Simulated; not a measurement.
# 1T-CaCl2 bilayer (AA) in a perpendicular field

Wanted: the out-of-plane response of the 1T-CaCl2 bilayer (AA). A positive field points along +c.

Method: plane-wave DFT, LDA, built-in PAW, in the first sound run; inputs show where later runs differ.

### Step 1. Starting point

The cell holds 6 atoms: 4 Cl and 2 Ca. Its edges and angles: a = 3.762 Å, b = 3.762 Å, c = 50.195 Å, α = 90.0°, β = 90.0°, γ = 120.0°. Regions: layer 1: 1T-CaCl2, 3 atoms (2 Cl and 1 Ca); layer 2: 1T-CaCl2, 3 atoms (2 Cl and 1 Ca). Vacuum lies along c.

### Step 2. Relaxation

The starting cell is a guess, so the in-plane lattice and the atoms are relaxed first, with the slab cut off from its images along the normal.

input.yaml

```yaml
crystal:
  lattice:
    - [3.762452, 0.0, 0.0]
    - [-1.881226, 3.2583790125, 0.0]
    - [0.0, 0.0, 50.1946283213]
  atoms:
    - { symbol: Cl, position: [0.6666666667, 0.3333333333, 0.4044257459] }
    - { symbol: Ca, position: [0.0, 0.0, 0.4367729738] }
    - { symbol: Cl, position: [0.3333333333, 0.6666666667, 0.4691202017] }
    - { symbol: Cl, position: [0.6666666667, 0.3333333333, 0.5308797983] }
    - { symbol: Ca, position: [0.0, 0.0, 0.5632270262] }
    - { symbol: Cl, position: [0.3333333333, 0.6666666667, 0.5955742541] }
  periodic: [true, true, false]
kpoints:
  mp_grid: { grid: [12, 12, 1] }
hamiltonian:
  xc: lda
scf:
  occupations: { method: fermi_dirac, width: 0.05 }
  convergence: { dr2_threshold: 1.0e-09 }
relax:
  f_tol: 0.004
  max_steps: 90
  cell: {}
output:
  write_potential: true
  write_density: true
  volumetric_format: npy
```

The run is started by

```bash
$ dft run input.yaml --threads 2 --pin off --max-ram 3072MiB --backend cpu --events-out ev --progress --plain --runs-dir out
```

Numbers of over 12 decimals in the logs are rounded to 6 here.

Output:

```text
Warning: relax.cell: scf.convergence.dr2_threshold = 1e-9 eV is looser than the 1.56270567841e-10 eV advised for a relaxation that steers and ends on the stress (1e-10 eV for each atom of the cell: 6, times the square of relax.cell.stress_2d_tol = 0.05 N/m over 19.6 Å (the atoms' height at the walk's start and 5 Å past either face), 2.552e-2 GPa, over a crystal's default 0.05). What an SCF threshold leaves in a stress goes as its square root, and in the free energy as the threshold itself, and one threshold admits the most on a small cell: [figures from the program's tests cut] Set scf.convergence.dr2_threshold to 1.56270567841e-10 eV or tighter. [rest of the remark cut]
Engine: dft, aarch64-unknown-linux-gnu
Pseudopotentials: kind: paw
Pseudopotential: Cl, paw, valence charge 7, recommended cutoff 420 eV (normal), Cl.paw
Pseudopotential: Ca, paw, valence charge 10, recommended cutoff 420 eV (normal), Ca.paw
Functional definition: SPW92
  exchange = slater_x
  correlation = pw_c
Crystal: 6 atoms, lattice volume = 615.361 Å³
Basis set: ecut = 420 eV, 12083 PW (Γ)
Bands: 30, of which v1, the nominal top of the filled ones, is band 24 counted from 1 (23 counted from 0)
Symmetry: 12 space group operations
Space group: P-3m1 (ITA 164), of the structure as read, at distance tolerance 8.5e-5 Å
k-points: 19 of 144
Non-local potential: Cl, projectors of the file, l = 0: 2, l = 1: 2, l = 2: 2
Non-local potential: Ca, projectors of the file, l = 0: 3, l = 1: 2, l = 2: 2
PAW form: soft (Blöchl's): semilocal exchange-correlation on the pseudo side does not see the compensation charge
PAW frozen core: Cl, regenerated for the run's functional, and the local potential with it (the file was generated under x = pbe(κ = 0.804, μ = 0.219515), c = pbe(β = 0.066725))
PAW frozen core: Ca, regenerated for the run's functional, and the local potential with it (the file was generated under x = pbe(κ = 0.804, μ = 0.219515), c = pbe(β = 0.066725))
PAW one-centre angular grid: Cl, 110 points (default); XC on 64 Gauss nodes
PAW one-centre angular grid: Ca, 110 points (default); XC on 64 Gauss nodes
Initial density: superposition of atomic densities (neutral atoms: chi_scale 0, normalization atom), corrected by the library's trained network
Initial wavefunctions: pseudopotential atomic-orbital guess
Functional: x = slater, c = lda
SCF iter   1: F=—  HF=-7735.523724 eV  |F-HF|=—  |Δ(HF+E_count)|=         —  Δρ=3.28e-3  dr2=8.83e-2  ethr=1.77e-3  ⟨swp⟩=23.9  Hψ=6215  notcnv=0
preconditioner: auto → Resta (q_TF=auto, 1.783 Å⁻¹)  ε∞=1.5  [insulator: Δε(μ)=4.627 eV  Ē_g=14.372 eV  σ=0.050 eV  W_gap=1.00  n_scr=28 (ndim 8)  ℏωp=9.9 eV  f_vac=0.739  D(μ)=0.00/eV (n_scr^D=0)  ε∞_Penn≈1.5  vacuum switching on, ρ_ref=1.5e-2 e/Å³]
SCF iter   2: F=—  HF=-7735.505188 eV  |F-HF|=—  |Δ(HF+E_count)|=   1.85e-2  Δρ=1.63e-3  dr2=1.14e-2  ethr=1.84e-4  ⟨swp⟩=3.1  Hψ=1296  notcnv=0  defer=36
SCF iter   3: F=—  HF=-7735.502495 eV  |F-HF|=—  |Δ(HF+E_count)|=   2.69e-3  Δρ=7.23e-4  dr2=2.42e-3  ethr=2.37e-5  ⟨swp⟩=3.3  Hψ=1232  notcnv=0  defer=36
SCF iter   4: F=—  HF=-7735.502022 eV  |F-HF|=—  |Δ(HF+E_count)|=   4.73e-4  Δρ=9.65e-5  dr2=4.78e-5  ethr=5.04e-6  ⟨swp⟩=2.3  Hψ=858  notcnv=0  defer=36
SCF iter   5: F=—  HF=-7735.502027 eV  |F-HF|=—  |Δ(HF+E_count)|=   5.71e-6  Δρ=3.40e-5  dr2=8.32e-6  ethr=9.96e-8  ⟨swp⟩=3.5  Hψ=1194  notcnv=0  defer=36
SCF iter   6: F=—  HF=-7735.502027 eV  |F-HF|=—  |Δ(HF+E_count)|=   8.81e-7  Δρ=1.30e-5  dr2=2.84e-6  ethr=1.73e-8  ⟨swp⟩=2.9  Hψ=1126  notcnv=0  defer=36
SCF iter   7: F=—  HF=-7735.502079 eV  |F-HF|=—  |Δ(HF+E_count)|=   5.20e-5  Δρ=3.63e-6  dr2=1.31e-7  ethr=5.91e-9  ⟨swp⟩=2.9  Hψ=914  notcnv=0  defer=36
SCF iter   8: F=—  HF=-7735.502079 eV  |F-HF|=—  |Δ(HF+E_count)|=   9.74e-9  Δρ=9.60e-7  dr2=3.29e-9  ethr=2.73e-10  ⟨swp⟩=2.8  Hψ=1107  notcnv=0  defer=36
SCF iter   9: F=-7735.502079 eV  HF=-7735.502079 eV  |F-HF|=1.53e-10  |Δ(HF+E_count)|=  7.27e-10  Δρ=1.77e-7  dr2=2.84e-10  ethr=2.08e-12  ⟨swp⟩=10.9  Hψ=4483  notcnv=0
SCF 1 converged in 9 iterations: F = -7735.502079 eV  dr2 = 2.84e-10
  greatest PAW one-centre occupation: 0.996 electrons in one spin orbital (limit 2), on the Ca atom at site 4 (counted from 0), in its partial waves of l = 0
relax step   1: F+E_penalty+E_count = -7735.50207863 eV  Δ(F+E_penalty+E_count) = +0.000e0 eV  max|allowed force component| = 6.735e-1 eV/Å  Δτ_max = 0.0000 Å  P = +1.264 N/m  Ω = 615.361 Å³  fix = [c, alpha, beta]  reactions: c +0.000 N/m  (9 SCF iters, accepted)
Crystal: 6 atoms, lattice volume = 636.571 Å³
Basis set: ecut = 420 eV, 12431 PW (Γ)
Initial density: handed on by an earlier stage of this run
Initial wavefunctions: those handed on with the density
iter 1 solved again at ethr=5.27e-4 eV; its pass at ethr=3.10e-3 eV (dr2=2.53e-1 eV) is discarded
SCF iter   1: F=—  HF=-7735.814228 eV  |F-HF|=—  |Δ(HF+E_count)|=         —  Δρ=3.62e-3  dr2=2.65e-1  ethr=5.27e-4  ⟨swp⟩=2.2  Hψ=4442  notcnv=0
preconditioner: auto → Resta (q_TF=auto, 1.773 Å⁻¹)  ε∞=1.4  [insulator: Δε(μ)=5.150 eV  Ē_g=14.580 eV  σ=0.050 eV  W_gap=1.00  n_scr=28 (ndim 8)  ℏωp=9.8 eV  f_vac=0.747  D(μ)=0.00/eV (n_scr^D=0)  ε∞_Penn≈1.4  vacuum switching on, ρ_ref=1.5e-2 e/Å³]
SCF iter   2: F=—  HF=-7735.741760 eV  |F-HF|=—  |Δ(HF+E_count)|=   7.25e-2  Δρ=1.58e-3  dr2=1.89e-2  ethr=5.27e-4  ⟨swp⟩=3.8  Hψ=1214  notcnv=0  defer=8
SCF iter   3: F=—  HF=-7735.736138 eV  |F-HF|=—  |Δ(HF+E_count)|=   5.62e-3  Δρ=6.48e-4  dr2=2.32e-3  ethr=3.94e-5  ⟨swp⟩=3.3  Hψ=1207  notcnv=0  defer=12
SCF iter   4: F=—  HF=-7735.735601 eV  |F-HF|=—  |Δ(HF+E_count)|=   5.37e-4  Δρ=1.51e-4  dr2=2.02e-4  ethr=4.83e-6  ⟨swp⟩=2.4  Hψ=1050  notcnv=0  defer=12
SCF iter   5: F=—  HF=-7735.735551 eV  |F-HF|=—  |Δ(HF+E_count)|=   4.96e-5  Δρ=5.72e-5  dr2=2.88e-5  ethr=4.21e-7  ⟨swp⟩=3.3  Hψ=1223  notcnv=0  defer=12
SCF iter   6: F=—  HF=-7735.735551 eV  |F-HF|=—  |Δ(HF+E_count)|=   6.44e-7  Δρ=1.68e-5  dr2=2.90e-6  ethr=6.00e-8  ⟨swp⟩=2.5  Hψ=1065  notcnv=0  defer=12
SCF iter   7: F=—  HF=-7735.735609 eV  |F-HF|=—  |Δ(HF+E_count)|=   5.82e-5  Δρ=4.84e-6  dr2=1.12e-7  ethr=6.03e-9  ⟨swp⟩=3.3  Hψ=1228  notcnv=0  defer=12
SCF iter   8: F=—  HF=-7735.735609 eV  |F-HF|=—  |Δ(HF+E_count)|=  8.09e-11  Δρ=1.69e-6  dr2=1.81e-8  ethr=2.33e-10  ⟨swp⟩=2.7  Hψ=1110  notcnv=0  defer=12
SCF iter   9: F=-7735.735609 eV  HF=-7735.735609 eV  |F-HF|=5.28e-11  |Δ(HF+E_count)|=   3.88e-9  Δρ=2.38e-7  dr2=2.86e-10  ethr=2.08e-12  ⟨swp⟩=9.1  Hψ=4920  notcnv=0
SCF 2 converged in 9 iterations: F = -7735.735609 eV  dr2 = 2.86e-10
[...]
SCF iter   6: F=—  HF=-7735.821770 eV  |F-HF|=—  |Δ(HF+E_count)|=   1.48e-5  Δρ=1.63e-5  dr2=2.35e-6  ethr=7.76e-8  ⟨swp⟩=2.9  Hψ=1070  notcnv=0  defer=10
SCF iter   7: F=—  HF=-7735.821831 eV  |F-HF|=—  |Δ(HF+E_count)|=   6.07e-5  Δρ=4.84e-6  dr2=2.70e-7  ethr=4.90e-9  ⟨swp⟩=2.5  Hψ=990  notcnv=0  defer=11
SCF iter   8: F=—  HF=-7735.821831 eV  |F-HF|=—  |Δ(HF+E_count)|=   6.28e-8  Δρ=6.81e-7  dr2=4.13e-9  ethr=5.62e-10  ⟨swp⟩=3.1  Hψ=1102  notcnv=0  defer=11
SCF iter   9: F=-7735.821831 eV  HF=-7735.821831 eV  |F-HF|=2.08e-10  |Δ(HF+E_count)|=   1.03e-9  Δρ=1.21e-7  dr2=9.24e-11  ethr=2.08e-12  ⟨swp⟩=10.6  Hψ=4340  notcnv=0
SCF 3 converged in 9 iterations: F = -7735.821831 eV  dr2 = 9.24e-11
relax step   3: F+E_penalty+E_count = -7735.82183071 eV  Δ(F+E_penalty+E_count) = -8.622e-2 eV  max|allowed force component| = 6.067e-2 eV/Å  Δτ_max = 0.1950 Å  P = +1.686 N/m  Ω = 657.767 Å³  energy of the carried Pulay correction = -2.260e-4 eV  fix = [c, alpha, beta]  reactions: c +0.000 N/m  (9 SCF iters, accepted)
[...]
relax step   4: F+E_penalty+E_count = -7735.85797980 eV  Δ(F+E_penalty+E_count) = -3.615e-2 eV  max|allowed force component| = 2.778e-2 eV/Å  Δτ_max = 0.1934 Å  P = +0.353 N/m  Ω = 680.036 Å³  energy of the carried Pulay correction = -3.387e-4 eV  fix = [c, alpha, beta]  reactions: c +0.000 N/m  (9 SCF iters, accepted)
[...]
relax step   5: F+E_penalty+E_count = -7735.86068965 eV  Δ(F+E_penalty+E_count) = -2.710e-3 eV  max|allowed force component| = 5.163e-3 eV/Å  Δτ_max = 0.0321 Å  P = +0.074 N/m  Ω = 688.153 Å³  energy of the carried Pulay correction = -3.789e-4 eV  fix = [c, alpha, beta]  reactions: c +0.000 N/m  (7 SCF iters, accepted)
[...]
relax step   6: F+E_penalty+E_count = -7735.86072401 eV  Δ(F+E_penalty+E_count) = -3.436e-5 eV  max|allowed force component| = 5.451e-3 eV/Å  Δτ_max = 0.0022 Å  P = -0.030 N/m  Ω = 689.493 Å³  energy of the carried Pulay correction = -3.855e-4 eV  fix = [c, alpha, beta]  reactions: c -0.000 N/m  (6 SCF iters, accepted)
[...]
relax step   7: F+E_penalty+E_count = -7735.86073567 eV  Δ(F+E_penalty+E_count) = -1.167e-5 eV  max|allowed force component| = 1.187e-4 eV/Å  Δτ_max = 0.0017 Å  P = -0.001 N/m  Ω = 689.410 Å³  energy of the carried Pulay correction = -3.850e-4 eV  fix = [c, alpha, beta]  reactions: c -0.000 N/m  (6 SCF iters, accepted)
Initial wavefunctions: pseudopotential atomic-orbital guess (no wavefunctions were taken with the density)
iter 1 solved again at ethr=2.05e-6 eV; its pass at ethr=3.10e-3 eV (dr2=9.83e-4 eV) is discarded
SCF iter   1: F=—  HF=-7735.861812 eV  |F-HF|=—  |Δ(HF+E_count)|=         —  Δρ=4.75e-5  dr2=1.68e-6  ethr=2.05e-6  ⟨swp⟩=5.2  Hψ=8285  notcnv=0
eigensolver tolerance schedule: the retry pair's looser diagonalisation over-reported the residual by 582.89 of it (diagonalisation noise at 0.63 of the residual, at the tolerance the schedule requests for it); recorded, not acted on — ethr = c·dr2/N_el stays at c = 1.0e-1
preconditioner: auto → Resta (q_TF=auto, 1.750 Å⁻¹)  ε∞=1.4  [insulator: Δε(μ)=5.232 eV  Ē_g=14.579 eV  σ=0.050 eV  W_gap=1.00  n_scr=26 (ndim 8)  ℏωp=9.4 eV  f_vac=0.763  D(μ)=0.00/eV (n_scr^D=0)  ε∞_Penn≈1.4  vacuum switching on, ρ_ref=1.5e-2 e/Å³]
SCF iter   2: F=—  HF=-7735.861953 eV  |F-HF|=—  |Δ(HF+E_count)|=   1.41e-4  Δρ=2.33e-5  dr2=3.80e-7  ethr=3.51e-9  ⟨swp⟩=3.7  Hψ=1451  notcnv=0
SCF iter   3: F=—  HF=-7735.862001 eV  |F-HF|=—  |Δ(HF+E_count)|=   4.86e-5  Δρ=1.63e-6  dr2=1.35e-8  ethr=7.91e-10  ⟨swp⟩=2.1  Hψ=1019  notcnv=0
SCF iter   4: F=-7735.862002 eV  HF=-7735.862002 eV  |F-HF|=1.36e-7  |Δ(HF+E_count)|=   4.14e-7  Δρ=4.60e-7  dr2=5.71e-10  ethr=2.08e-12  ⟨swp⟩=15.1  Hψ=5520  notcnv=0
SCF 8 converged in 4 iterations: F = -7735.862002 eV  dr2 = 5.71e-10
relax step   8: F+E_penalty+E_count = -7735.86200199 eV  Δ(F+E_penalty+E_count) = -1.266e-3 eV  max|allowed force component| = 2.891e-4 eV/Å  Δτ_max = 0.0000 Å  P = +0.025 N/m  Ω = 689.410 Å³  fix = [c, alpha, beta]  reactions: c +0.000 N/m  stress off target by 2.53e-2 N/m on what of the cell is left free  SCF on the basis re-selected at this cell (its energy is not comparable with the rows above)  (4 SCF iters)
basis re-selected at this cell: Δ(F+E_penalty+E_count) = -1.266e-3 eV, ΔP = +0.026 N/m vs the last step (what re-selecting the basis moved, of the pressure what is left beyond the Pulay correction that the steps carried, after the strain that the cell walked since its last selection, with what the two solves' SCF thresholds leave and, on support functions, any second-order correction that the steps lacked; it is no m [...]
WARN: The output density's exchange-correlation potential varies sharply where the density is thin. Do not read a vacuum level from v_tot or v_xc, or from such a field of the output density. On a cell that repeats whose density bears no net charge and no dipole along the vacuum's axis use v_es (v_loc + v_h of the components); under efield.dipole_correction with no amplitude use v_es + v_field, which holds any externa [...]
SCF converged after 4 iterations
Free energy (F): -7735.862002 eV
Harris-Foulkes:  -7735.862002 eV  (|F-HF|=1.36e-7)
Internal energy: -7735.862002 eV  (E = F + TS)
E sigma→0 (E₀):  -7735.862002 eV
Fermi energy:    -5.498350 eV
--- Per-component energies (eV) ---
  E_band       = -895.484188
  E_kinetic    = 1203.321084
  E_local      = -140240.681444  (includes V_loc(G=0)·N_el)
  E_nonlocal   = 254.822301
  E_hartree    = 69420.287347
  E_xc         = -696.302267
  E_vxc        = -828.727153  (∫ρ·V_xc dr)
  E_paw        = -4133.665859  (= ΣΔE_a)
  E_vpaw       = -124.793833  (= ΣTr[D̂ρ^β])
  E_aug_tail   = 0.000384  (compensation charges beyond the density's cutoff)
  E_ewald      = 66455.028154
  E_core_change = 1.328298  (= ΣΔE_core)
  E_smearing   = -0.000000  (= −TS)
  E_closure    = 0.000000  (closes the sum)
  Σ components = -7735.862002   (vs F -7735.862002, Δ=0.00e0)
--- Forces (eV/Å), atoms counted from 1 ---
  atom   1  Cl     0.00000000    -0.00000000     0.00028907
  atom   2  Ca    -0.00000000    -0.00000000     0.00007909
  atom   3  Cl     0.00000000     0.00000000    -0.00012168
  atom   4  Cl     0.00000000    -0.00000000     0.00012168
  atom   5  Ca     0.00000000     0.00000000    -0.00007909
  atom   6  Cl    -0.00000000     0.00000000    -0.00028907
  max |Σ_I F_I| component: 2.17e-19 eV/Å
--- 2D stress c σ (N/m, compression-positive) ---
        0.025341       0.000000       0.000000
        0.000000       0.025341       0.000000
        0.000000       0.000000       0.000000
  P = ½ c Tr σ = 0.0253 N/m
--- Band table (eV; the first three rows and the last of 19) ---
  k-point 0: bands = [... 20 lower, -8.4849, -8.3992, -8.3992, -8.1724, -2.3802, -1.9981, -1.9981, -1.9933, ... 2 higher]
  k-point 1: bands = [... 20 lower, -8.5274, -8.5085, -8.4321, -8.1437, -2.2202, -2.0747, -2.0093, -1.9091, ... 2 higher]
  k-point 2: bands = [... 20 lower, -8.6376, -8.5222, -8.4686, -8.1561, -2.3413, -2.2102, -1.6661, -1.6449, ... 2 higher]
  k-point 18: bands = [... 20 lower, -9.0061, -8.9287, -8.7272, -8.7272, -1.8883, -1.5590, -1.4765, -1.4765, ... 2 higher]
--- Relaxed structure (7 steps of the walk, 7 accepted, 1 SCFs on fresh bases) ---
  F+E_penalty+E_count = -7735.86200199 eV   max|allowed force component| = 2.891e-4 eV/Å   (the final SCF, on the basis selected at the relaxed cell)
  cell:  # Å, volume = 689.4102 Å³
    - [3.982400, 0.0, 0]
    - [-1.991200, 3.448860, 0]
    - [0, 0, 50.1946283213]
  atoms:
    - { symbol: Cl, position: [0.666667, 0.333333, 0.416758] }
    - { symbol: Ca, position: [0, 0, 0.444367] }
    - { symbol: Cl, position: [0.333333, 0.666667, 0.472013] }
    - { symbol: Cl, position: [0.666667, 0.333333, 0.527987] }
    - { symbol: Ca, position: [0, 0, 0.555633] }
    - { symbol: Cl, position: [0.333333, 0.666667, 0.583242] }
```

Elapsed: 2.8 min, on 2 threads of Arm Neoverse N1, shared host; peak memory 0.83 GiB.

Step by step:

| step | energy less that of the first step (eV) | largest force component (eV/Å) | volume (Å³) |
| --- | --- | --- | --- |
| 1 | 0.0000 | 0.6735 | 615.36 |
| 2 | -0.2335 | 0.1838 | 636.57 |
| 3 | -0.3198 | 0.0607 | 657.77 |
| 4 | -0.3559 | 0.0278 | 680.04 |
| 5 | -0.3586 | 0.0052 | 688.15 |
| 6 | -0.3586 | 0.0055 | 689.49 |
| 7 | -0.3587 | 0.0001 | 689.41 |
| 8* | -0.3599 | 0.0003 | 689.41 |

Relaxation steps marked * repeat the geometry before them on a plane-wave basis chosen anew for their cell, so energy and pressure can jump there.

Forces are held to the 12 operations that the run works with; a distortion that breaks them can't arise in this run.

| cell as run | before | after | change |
| --- | --- | --- | --- |
| a (Å) | 3.762 | 3.982 | +5.8 % |
| b (Å) | 3.762 | 3.982 | +5.8 % |

The atoms that moved most (Å, along periodic axes as changes of fractional coordinates times the final cell, across vacuum about the mean position):

| atom | dx | dy | dz | length |
| --- | --- | --- | --- | --- |
| Cl6 | 0.000 | 0.000 | -0.619 | 0.619 |
| Cl1 | 0.000 | 0.000 | 0.619 | 0.619 |
| Ca5 | 0.000 | 0.000 | -0.381 | 0.381 |
| Ca2 | 0.000 | 0.000 | 0.381 | 0.381 |
| Cl3 | 0.000 | 0.000 | 0.145 | 0.145 |
| Cl4 | 0.000 | 0.000 | -0.145 | 0.145 |

Final coordinates:

```xyz
6
Lattice="3.9824 0.0000 0.0000 -1.9912 3.4489 0.0000 0.0000 0.0000 50.1946" Properties=species:S:1:pos:R:3
Cl    1.9912    1.1496   20.9190
Ca    0.0000    0.0000   22.3049
Cl    0.0000    2.2992   23.6925
Cl    1.9912    1.1496   26.5021
Ca    0.0000    0.0000   27.8898
Cl    0.0000    2.2992   29.2756
```

This step gave:

```yaml
gap_on_the_k_mesh: 5.232 eV
```

The lattice constant a goes from 3.762 to 3.982 Å.

[end of part 1 of 3]

[Logs are printed without paths, hosts, clocks, repeated set-up lines and the standing remarks that a program may print on its own settings, such as how far it seeks lower states.]

[Hosts, paths, dates, database ids (printed as entryN), source tags and the programs' standing remarks are cut or masked in the printed files.]

[Maps of the electrostatic potential energy from the program leave out the sawtooth potential of an applied field or a dipole correction, so their vacuum need not be flat; planar profiles and work functions include it.]
